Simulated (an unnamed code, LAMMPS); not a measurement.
# A frame of liquid (Rb,Cs)F from 760 K, run at 300 K (72 atoms) in motion, part 2 of 2

Wanted: a short trajectory of a frame of liquid (Rb,Cs)F from 760 K, run at 300 K (72 atoms) with its pair distributions.

unnamed code; Kohn-Sham DFT, PBE, PAW (set soft_2), plane waves.

The cell: 18 Rb, 18 Cs and 36 F. The starting topology of bonds comes from the classical model. The cell was made at 760 K but the dynamics is set to 300 K: the trajectory isn't one at 760 K. The ion parameters were fitted for water, not for melts. The Brillouin zone is sampled at Γ only, in a cell whose shortest periodic width is 13 Å.

So far: The starting structure; The classical run that made the cell; Dynamics started at 300 K.

### Step 3. Dynamics started at 300 K (continued)

Rows from the run:

```tsv
time (fs)	T (K)	potential (meV/atom)
0.0	296	0.0
7.0	316	-0.8
15.0	316	-4.1
22.0	354	-7.3
30.0	376	-10.9
37.0	391	-13.1
44.0	380	-15.1
52.0	358	-17.0
59.0	362	-18.5
67.0	368	-19.9
74.0	359	-21.0
81.0	350	-22.5
89.0	391	-24.1
96.0	388	-24.9
104.0	368	-25.4
111.0	356	-25.5
```

Mean square displacement from the first frame to the last: Rb 0.072 Å², Cs 0.060 Å², F 0.23 Å².

The mean square displacement by time lag:

```tsv
time lag (fs)	Cs (Å²)	F (Å²)	Rb (Å²)
1.0	7.2e-6	4.6e-5	1.1e-5
3.0	6.4e-5	4.1e-4	9.6e-5
5.0	1.8e-4	0.00114	2.6e-4
7.0	3.5e-4	0.00223	5.2e-4
12.0	0.00101	0.00646	0.00149
14.0	0.00137	0.00874	0.00201
17.0	0.00201	0.0127	0.00294
19.0	0.00249	0.0158	0.00364
21.0	0.00303	0.0191	0.00441
23.0	0.00361	0.0227	0.00524
26.0	0.00458	0.0286	0.00660
30.0	0.00602	0.0373	0.00862
33.0	0.00722	0.0443	0.0103
35.0	0.00808	0.0493	0.0114
37.0	0.00897	0.0543	0.0126
39.0	0.00990	0.0596	0.0139
42.0	0.0114	0.0677	0.0159
44.0	0.0124	0.0732	0.0172
49.0	0.0151	0.0875	0.0207
51.0	0.0163	0.0933	0.0222
53.0	0.0175	0.0992	0.0236
56.0	0.0193	0.108	0.0259
```

Over the second half of 111 fs the temperature averages 368 K with swings of 15 K r.m.s. From first frame to last F has the largest mean square displacement, 0.23 Å² at the end; the farthest move is 0.75 Å. The mean temperature of 368 K lies well off the 300 K of the input, so the thermostat hasn't yet brought the run to equilibrium. The count of bonds goes from 176 in the first frame to 176 in the last, by one set of cutoffs: 3 pairs passed out of them and 3 came within. The run spans 0.11 ps, too short for its means to be equilibrium values.

### Step 4. Structure statistics late in the run

The g(r) is a mean over the second half; what follows it is taken at the last frame.

Density 3.34 g/cm³, 31.88 Å³ an atom.

Mean of 15 frames. Pair distribution functions g(r), in bins of 0.2 Å:

```tsv
r (Å)	total	F-F	F-Cs	F-Rb	Cs-Cs	Cs-Rb	Rb-Rb
2.40	0.06	0.00	0.03	0.22	0.00	0.00	0.00
2.60	1.20	0.00	1.03	3.78	0.00	0.00	0.00
2.80	2.52	0.00	4.90	5.17	0.00	0.00	0.00
3.00	1.81	0.15	3.92	3.18	0.00	0.00	0.00
3.20	1.17	0.09	2.68	1.90	0.00	0.00	0.00
3.40	0.52	0.48	0.85	0.51	0.00	0.51	0.00
3.60	0.76	1.03	0.40	0.33	1.38	1.01	1.68
3.80	0.85	1.27	0.48	0.05	1.08	1.66	2.08
4.00	1.21	2.35	0.13	0.23	2.62	2.03	1.98
4.20	1.07	1.92	0.12	0.31	3.67	1.34	1.27
4.40	1.10	2.06	0.23	0.43	1.81	1.64	1.66
4.60	0.88	1.45	0.68	0.20	0.48	1.65	1.02
4.80	0.90	1.00	0.54	0.62	0.71	1.36	2.40
5.00	0.98	1.07	0.65	0.81	1.98	1.42	0.76
5.20	0.98	1.10	0.87	0.91	0.56	0.92	1.79
5.40	0.99	0.83	1.04	1.02	0.78	1.19	1.17
5.60	1.05	0.78	1.27	1.11	1.30	0.98	0.90
5.80	1.07	0.90	1.15	1.49	0.96	0.80	0.41
6.00	1.17	0.88	1.56	1.58	0.57	0.83	0.51
6.20	1.04	0.83	1.40	1.52	0.36	0.31	0.61
6.40	0.99	0.65	1.37	1.44	0.72	0.36	0.58
```

Bonds by pair of elements; cutoffs follow the first minimum of g(r), held within bounds set by covalent radii, and pairs that aren't listed don't count as bonded:

```tsv
pair A-B	cutoff (Å)	bonds	mean length (Å)	spread (Å)	shortest (Å)	B about A	A about B
F-Cs	3.68	87	3.02	0.238	2.48	2.42	4.83
F-Rb	3.68	89	2.91	0.247	2.45	2.47	4.94
```

How many atoms have how many bonded neighbours:

```tsv
element	mean	3	4	5	6
Cs	4.83	1	5	8	4
F	4.89	0	11	18	7
Rb	4.94	0	5	9	4
```

Bond angles (no mean is given where the spread exceeds 20°):

```tsv
angle	count	mean (°)	spread (°)
F-Rb-F	180	-	-
F-Cs-F	173	-	-
Cs-F-Rb	170	-	-
Rb-F-Rb	93	-	-
Cs-F-Cs	88	-	-
```

Bond length by coordination (bonds to H left out):

```tsv
element	coordination	atoms	mean bond length (Å)
Cs	3	1	2.79
Cs	4	5	2.94
Cs	5	8	3.05
Cs	6	4	3.06
F	4	11	2.89
F	5	18	2.97
F	6	7	3.02
Rb	4	5	2.80
Rb	5	9	2.90
Rb	6	4	3.03
```

For some of the pairs, g(r) has its first main peak near 2.9 Å (F-Cs), 2.7 Å (F-Rb), 4.0 Å (Cs-Rb) and 3.7 Å (Rb-Rb). With the cutoffs above, 44 % of Cs atoms have 5, 50 % of F atoms have 5 and 50 % of Rb atoms have 5 bonded neighbours.

### Step 5. Single point at the last frame

The last frame is solved once more, with the analyses that the dynamics left out.

Input file input.yaml:

```yaml
crystal:
  lattice:
    - [13.1917, 0.0, 0.0]
    - [0.0, 13.1917, 0.0]
    - [0.0, 0.0, 13.1917]
  atoms:
    - { symbol: Rb, position: [0.58235, 0.5438, 0.3154] }
    - { symbol: Rb, position: [0.72136, 0.87064, 0.48057] }
    - { symbol: Rb, position: [0.96582, 0.3343, 0.72999] }
    - { symbol: Rb, position: [0.97924, 0.89102, 0.09003] }
    - { symbol: Rb, position: [0.009, 0.94426, 0.69388] }
    - { symbol: Rb, position: [0.6963, 0.43703, 0.83994] }
    - { symbol: Rb, position: [0.70114, 0.96989, 0.20888] }
    - { symbol: Rb, position: [0.25003, 0.16244, 0.61342] }
    - { symbol: Rb, position: [0.93013, 0.09322, 0.30458] }
    - { symbol: Rb, position: [0.81256, 0.11008, 0.58415] }
    - { symbol: Rb, position: [0.28551, 0.38831, 0.80759] }
    - { symbol: Rb, position: [0.82262, 0.66946, 0.16332] }
    - { symbol: Rb, position: [0.01678, 0.72103, 0.36698] }
    - { symbol: Rb, position: [0.27976, 0.0074, 0.22158] }
    - { symbol: Rb, position: [0.84922, 0.20012, 0.93179] }
    - { symbol: Rb, position: [0.54865, 0.73215, 0.99241] }
    - { symbol: Rb, position: [0.1649, 0.03908, 0.90641] }
    - { symbol: Rb, position: [0.39838, 0.74302, 0.37775] }
    - { symbol: Cs, position: [0.02239, 0.61602, 0.94502] }
    - { symbol: Cs, position: [0.5859, 0.317, 0.61355] }
    - { symbol: Cs, position: [0.48261, 0.24252, 0.0133] }
    - { symbol: Cs, position: [0.43658, 0.92406, 0.65191] }
    - { symbol: Cs, position: [0.11452, 0.2607, 0.03362] }
    - { symbol: Cs, position: [0.70342, 0.88015, 0.82636] }
    - { symbol: Cs, position: [0.07489, 0.29279, 0.45173] }
    - { symbol: Cs, position: [0.97849, 0.43988, 0.20238] }
    - { symbol: Cs, position: [0.36014, 0.35059, 0.30564] }
    - { symbol: Cs, position: [0.20354, 0.56109, 0.55968] }
    - { symbol: Cs, position: [0.73071, 0.27425, 0.21661] }
    - { symbol: Cs, position: [0.51859, 0.6323, 0.61774] }
    - { symbol: Cs, position: [0.52724, 0.13692, 0.3938] }
    - { symbol: Cs, position: [0.85222, 0.68107, 0.66247] }
    - { symbol: Cs, position: [0.24173, 0.75368, 0.76123] }
    - { symbol: Cs, position: [0.81285, 0.46433, 0.44741] }
    - { symbol: Cs, position: [0.16949, 0.91455, 0.48694] }
    - { symbol: Cs, position: [0.25702, 0.59847, 0.11273] }
    - { symbol: F, position: [0.1871, 0.38221, 0.18967] }
    - { symbol: F, position: [0.17674, 0.3437, 0.64202] }
    - { symbol: F, position: [0.89078, 0.28482, 0.33025] }
    - { symbol: F, position: [0.01478, 0.10108, 0.54124] }
    - { symbol: F, position: [0.29209, 0.21916, 0.91875] }
    - { symbol: F, position: [0.77949, 0.25242, 0.73166] }
    - { symbol: F, position: [0.65851, 0.68118, 0.76378] }
    - { symbol: F, position: [0.81829, 0.4755, 0.68695] }
    - { symbol: F, position: [0.45909, 0.65891, 0.18252] }
    - { symbol: F, position: [0.74763, 0.49678, 0.24537] }
    - { symbol: F, position: [0.75107, 0.80295, 0.05196] }
    - { symbol: F, position: [0.8432, 0.07624, 0.11246] }
    - { symbol: F, position: [0.01212, 0.50462, 0.41976] }
    - { symbol: F, position: [0.33002, 0.77021, 0.57403] }
    - { symbol: F, position: [0.22591, 0.82382, 0.29865] }
    - { symbol: F, position: [0.46918, 0.13803, 0.61224] }
    - { symbol: F, position: [0.57668, 0.35035, 0.40475] }
    - { symbol: F, position: [0.46247, 0.84096, 0.84508] }
    - { symbol: F, position: [0.01931, 0.67237, 0.15605] }
    - { symbol: F, position: [0.55005, 0.90399, 0.37753] }
    - { symbol: F, position: [0.0669, 0.81312, 0.90644] }
    - { symbol: F, position: [0.68514, 0.31122, 0.00667] }
    - { symbol: F, position: [0.22192, 0.57555, 0.87221] }
    - { symbol: F, position: [0.11999, 0.04572, 0.11807] }
    - { symbol: F, position: [0.22306, 0.97615, 0.7093] }
    - { symbol: F, position: [0.87673, 0.85261, 0.3033] }
    - { symbol: F, position: [0.79246, 0.93271, 0.66916] }
    - { symbol: F, position: [0.3655, 0.53141, 0.4274] }
    - { symbol: F, position: [0.95821, 0.40154, 0.9569] }
    - { symbol: F, position: [0.48398, 0.13355, 0.1893] }
    - { symbol: F, position: [0.46705, 0.4501, 0.73406] }
    - { symbol: F, position: [0.70729, 0.66882, 0.4733] }
    - { symbol: F, position: [0.24021, 0.15353, 0.38745] }
    - { symbol: F, position: [0.06893, 0.77437, 0.58269] }
    - { symbol: F, position: [0.73443, 0.05364, 0.38995] }
    - { symbol: F, position: [0.99696, 0.13211, 0.83194] }
kpoints:
  mp_grid: { grid: [1, 1, 1] }
hamiltonian:
  xc: pbe
scf:
  occupations: { method: fixed }
output:
  forces: true
  stress: true
  populations: intrinsic
  dos:
    method: { smearing: { sigma: 0.15 } }
    de: 0.1
    projected: { site_lists: { Cs: [Cs], F: [F], Rb: [Rb] } }
  eigenvalues: true
  write_density: true
  write_potential: true
  volumetric_format: npy
```

On the command line:

```bash
$ dft run input.yaml --threads 4 --pin off --max-ram 8192MiB --backend cpu --events-out ev --progress --plain --runs-dir out
```

Numbers of over 12 decimals in the logs are rounded to 6 here.

Output:

```text
[...]
Crystal: 72 atoms, lattice volume = 2295.632 Å³
Basis set: ecut = 420 eV, 44713 PW (Γ), exchange–correlation on 180×180×180 points (8 copies of the dense FFT grid, shifted against one another)
Bands: 360, of which v1, the nominal top of the filled ones, is band 288 counted from 1 (287 counted from 0)
Symmetry: 1 space group operations
[...]
k-points: 1
[...]
SCF iter   1: F=—  HF=-190067.635356 eV  |F-HF|=—  |Δ(HF+E_count)|=         —  Δρ=1.14e-3  dr2=5.72e-2  ethr=1.77e-3  ⟨swp⟩=5.0  Hψ=1292  notcnv=0  defer=70
[...]
SCF iter   9: F=-190067.630468 eV  HF=-190067.630468 eV  |F-HF|=8.15e-10  |Δ(HF+E_count)|=   8.66e-8  Δρ=9.10e-7  dr2=2.31e-8  ethr=1.74e-11  ⟨swp⟩=23.0  Hψ=3900  notcnv=0
SCF 1 converged in 9 iterations: F = -190067.630468 eV  dr2 = 2.31e-8
[...]
WARN: The input density's exchange-correlation potential varies sharply where the density is thin. Do not read a vacuum level from v_tot or v_xc, or from such a field of the output density. On a cell that repeats whose density bears no net charge and no dipole along the vacuum's axis use v_es (v_loc + v_h of the components); [...]
SCF converged after 9 iterations
Free energy (F): -190067.630468 eV
[...]
Internal energy: -190067.630468 eV  (E = F + TS)
E sigma→0 (E₀):  -190067.630468 eV
Fermi energy:    1.504126 eV
[...]
--- Forces (eV/Å), atoms counted from 1 ---
  atom   1  Rb    -0.67923561     0.32345744     0.31708706
  atom   2  Rb    -0.07681517    -0.08468069    -0.57073183
  atom   3  Rb     0.03686158    -0.07295120     0.19636016
  atom   4  Rb    -0.07437822     0.11926935     0.06616483
  atom   5  Rb    -0.02347665     0.31906068     0.37382150
  atom   6  Rb     0.02012553    -0.00765848     0.01028967
  atom   7  Rb    -0.25278053    -0.45770445    -0.01782522
  atom   8  Rb     0.30528986    -0.30080882    -0.02955071
  atom   9  Rb     0.12457330    -0.63528492    -0.00984794
  atom  10  Rb     0.00391619     0.34539280    -0.06536617
  atom  11  Rb     0.22658916     0.22448075    -0.08178496
  atom  12  Rb    -0.30302775     0.09830991     0.45239470
  atom  13  Rb     0.11984069    -0.03477376    -0.19317343
  atom  14  Rb     0.27376487     0.19870541     0.23111058
[...]
atom  71  F      0.34020860     0.53355575     0.13768884
  atom  72  F      0.49655671    -0.16494625    -0.19504287
  max |Σ_I F_I| component: 1.71e-5 eV/Å
--- Stress (GPa, compression-positive) ---
        0.059266      -0.060464      -0.054103
       -0.060464       0.113650       0.035807
       -0.054103       0.035807      -0.014402
  P = ⅓ Tr σ = 0.0528 GPa (0.528 kbar)
--- Band table (eV) ---
[...]
--- intrinsic populations: 72 sites ---
  site symbol       q [e]
     0     Rb      8.1368
     1     Rb      8.1366
     2     Rb      8.1375
[...]
71      F      7.8850
  spilling = 0.000000 (of n_electrons = 576.000000)
```

Elapsed: 60 s, on 4 threads of Arm Neoverse N1, shared host; peak memory 2.6 GiB.

The program notes that the exchange-correlation potential is rough where the density is thin.

Read from the output:

```yaml
free_energy: -190067.6305 eV
free_energy_per_atom: -2639.8282 eV/atom
scf_cycles: 9
pressure: 0.05284 GPa
r_m_s_force_component: 0.2707 eV/Å
longest_force: 1.174 eV/Å
fermi_energy: 1.504 eV
spacing_of_highest_filled_and_lowest_empty_level: 3.69 eV
```

Neighbours are counted within 3.68 Å (F-Cs), 3.68 Å (F-Rb), the cutoffs taken from the dynamics.

Length of the force by element and coordination:

```tsv
element	coordination	atoms	mean length of the force (eV/Å)	spread	least	most
Cs	all	18	0.478	0.294	0.143	1.17
Cs	3	1	0.198	0	0.198	0.198
Cs	4	5	0.574	0.359	0.286	1.17
Cs	5	8	0.408	0.245	0.143	0.923
Cs	6	4	0.570	0.244	0.186	0.824
F	all	36	0.370	0.203	0.131	0.856
F	4	11	0.275	0.0944	0.164	0.432
F	5	18	0.434	0.216	0.142	0.856
F	6	7	0.354	0.232	0.131	0.762
Rb	all	18	0.412	0.196	0.0239	0.816
Rb	4	5	0.362	0.124	0.168	0.553
Rb	5	9	0.420	0.226	0.0239	0.816
Rb	6	4	0.455	0.182	0.155	0.647
```

Intrinsic-atomic-orbital charges by element and coordination:

```tsv
element	coordination	atoms	mean charge (e)	spread	least	most
Cs	all	18	0.917	0.0107	0.900	0.940
Cs	3	1	0.940	0	0.940	0.940
Cs	4	5	0.922	0.0074	0.915	0.937
Cs	5	8	0.914	0.0063	0.902	0.925
Cs	6	4	0.910	0.0118	0.900	0.930
F	all	36	-0.892	0.008	-0.905	-0.870
F	4	11	-0.896	0.0068	-0.905	-0.880
F	5	18	-0.890	0.007	-0.903	-0.881
F	6	7	-0.888	0.0091	-0.899	-0.870
Rb	all	18	0.866	0.0092	0.849	0.887
Rb	4	5	0.878	0.0058	0.871	0.887
Rb	5	9	0.863	0.0041	0.854	0.867
Rb	6	4	0.860	0.0073	0.849	0.868
```

States in the cell by windows of 1 eV, zero at the Fermi level; the larger projections on atomic orbitals stand beside the total:

```tsv
from (eV)	to (eV)	total	F p	Rb p	Cs p
-10	-9	9.6	0.1	9.3	0.1
-9	-8	94.2	1.2	91.7	0.6
-8	-7	10.7	0.2	4.2	6.2
-7	-6	79.1	2.3	0.7	75.1
-6	-5	22.5	0.7	0.1	21.5
-5	-3	0.0	0.0	0.0	0.0
-3	-2	0.8	0.8	0.0	0.0
-2	-1	94.0	88.9	0.5	1.5
-1	0	119.5	114.3	0.8	1.7
0	1	1.7	1.6	0.0	0.0
1	3	0.0	0.0	0.0	0.0
3	4	2.0	0.0	0.0	0.0
4	5	8.1	0.2	0.1	0.1
```

With fixed occupations the program's Fermi level is the highest filled level; weight inside the gap is the broadening of levels at its edges.

Between -26 and -10 eV lie 144 more states.

The levels nearest the highest filled one (over half full), pooled over k-points and spins:

```tsv
level less the highest filled one (eV)	occupation
-0.454	2
-0.427	2
-0.374	2
-0.0917	2
-0.0417	2
0	2
3.69	0
4.50	0
4.74	0
4.81	0
4.96	0
5.08	0
```

Valence density in the bc plane at fractional x = 0.009, with atoms of Rb and Cs and F within 0.2 Å of it. It is the smooth field of the valence electrons, not physical close to the nuclei.

Ten steps, logarithmic in the rise over the least value, from '0' (0.00 × 1e0 e/Å³) to '9' (8.98 × 1e0 e/Å³), each cell a mean:
```
0000000011112355421245445431112111000
0000111000001345321345445531234320000
0013554200000122110234555321244320000
0136997410000000000012332100122110000
0125886311133321000000000000000001111
2112332112456542100000000000000023454
5210000002466653100000000000000146666
5310000001345532000000000000000246666
3111100000112110000000000011221124565
1245542000000000000000000013443111222
1379973101111000000000000012332100000
1368863112333210011110000001111000000
0123321124554311246642000111100000000
0000000124454311479973113455421000000
0001100012333211368863124666642000000
0123221001111000123321125666642000000
0234321000000012221100013455421000000
0123221000001234544210001122100000000
0011100000001355555311124431000000000
0000000000001355555321268973100122210
0000000000001234443211369973112456531
1000000011110012221000134532113666652
0000000112211011000011222110013566542
0000000112211223210134444310001233320
```
Columns run along b (13.2 Å), rows up along c (13.2 Å). Atoms in or near the plane, at fractional coordinates: Rb at (0.94, 0.69), Rb at (0.72, 0.37), Cs at (0.62, 0.95), F at (0.10, 0.54), F at (0.50, 0.42), F at (0.67, 0.16), F at (0.13, 0.83).

Electrostatic potential energy in the bc plane at fractional x = 0.009, with atoms of Rb and Cs and F within 0.2 Å of it. With pseudopotentials it is smooth inside the atoms' cores, unlike the true potential.

Ten even steps from '0' (-39 eV) to '9' (8 eV), each cell a mean:
```
9999999999999988999853443479999999999
9999999999999988999853443479999999999
9999889999999999999875444689999999999
9996104999999999999988778899999999999
9997326999887789999999999999999999889
8999999998731268999999999999999987556
5899999998610057899999999999999872000
4899999998764578999999999999999860000
7999999999888889999999999999999985324
9997799999999999999999999999999998888
9950059999888999999999999999999999999
9962269988777899999999999999999999999
9999999986445789997799999888999999999
9999999986445799940059998644688999999
9999999988778899962379985000068999999
9888888999999999999999985000068999999
9877788999999988889999998644689999999
9888889999999865456899999988999999999
9999999999998743434689999999999999999
9999999999998743334789972159999888899
9999999999998875456899961149998632478
9999999998899988888999998899987200058
9999999988889999999998889999997410268
9999999988889999999876445789999877789
```
Columns run along b (13.2 Å; values clipped at the 3rd and 97th percentile), rows up along c (13.2 Å). Atoms in or near the plane, at fractional coordinates: Rb at (0.94, 0.69), Rb at (0.72, 0.37), Cs at (0.62, 0.95), F at (0.10, 0.54), F at (0.50, 0.42), F at (0.67, 0.16), F at (0.13, 0.83).

Mean intrinsic-atomic-orbital charges: Cs +0.92, F -0.89, Rb +0.87 e.

Local excerpt of 10 atoms (numbers count through the whole input) about Rb15, picked at random; x, y, z are measured from there.

```tsv
atom	x	y	z	distance (Å)	bonds	intrinsic-atomic-orbital charge (e)	Fx	Fy	Fz (eV/Å)
Rb15	0.00	0.00	0.00	0.00	5	0.87	-0.52	0.04	0.33
F72	1.95	-0.90	-1.32	2.52	5	-0.89	0.50	-0.16	-0.20
F58	-2.16	1.47	0.99	2.79	4	-0.90	-0.15	0.08	-0.14
F42	-0.92	0.69	-2.64	2.88	5	-0.88	-0.20	-0.12	0.02
F48	-0.08	-1.63	2.38	2.89	5	-0.88	0.09	0.19	0.06
F65	1.44	2.66	0.33	3.04	5	-0.89	0.09	-0.11	-0.02
Rb3	1.54	1.77	-2.66	3.55	5	0.86	0.04	-0.07	0.20
Cs23	3.50	0.80	1.34	3.83	5	0.92	0.02	-0.14	0.04
Rb6	-2.02	3.13	-1.21	3.91	5	0.87	0.02	-0.01	0.01
Cs29	-1.56	0.98	3.76	4.19	5	0.91	-0.82	-0.05	-0.43
```

The column of bonds counts only the pairs F-Cs within 3.68 Å, F-Rb within 3.68 Å; other neighbours, such as metal atoms beside each other in a compound, aren't counted, and periodic images can show an atom twice.

### Step 6. What came out

| Property | Result |
| --- | --- |
| mean temperature, second half | 367.8 K |
| temperature swing, second half | 15.2 K |
| mean pressure, second half | 0.2172 GPa |
| free energy per atom | -2639.8282 eV/atom |
| pressure | 0.05284 GPa |
| r.m.s. force component | 0.2707 eV/Å |
| gap (highest filled to lowest empty level) | 3.69 eV |
| wall time of the 2 DFT runs | 45 min |

What this shows: Over the second half of 111 fs the temperature averages 368 K with swings of 15 K r.m.s. The mean temperature of 368 K lies well off the 300 K of the input, so the thermostat hasn't yet brought the run to equilibrium. The count of bonds goes from 176 in the first frame to 176 in the last, by one set of cutoffs: 3 pairs passed out of them and 3 came within. The run spans 0.11 ps, too short for its means to be equilibrium values. With the cutoffs above, 44 % of Cs atoms have 5, 50 % of F atoms have 5 and 50 % of Rb atoms have 5 bonded neighbours. The highest filled and lowest empty levels differ by 3.69 eV (at Γ alone); a semilocal functional tends to put such gaps too low. In a disordered cell it changes from sample to sample and from frame to frame.

**Limits.** The network of bonds at the start is that of the classical potential that made the cell; in DFT 3 of its 176 bonded pairs passed out of the cutoffs and 3 came within them. The pressure of a single frame lacks the kinetic term, about 0.16 GPa here.

[Logs are printed without paths, hosts, clocks, repeated set-up lines and the standing remarks that a program may print on its own settings, such as how far it seeks lower states.]

[Hosts, paths, dates, database ids (printed as entryN), source tags and the programs' standing remarks are cut or masked in the printed files.]
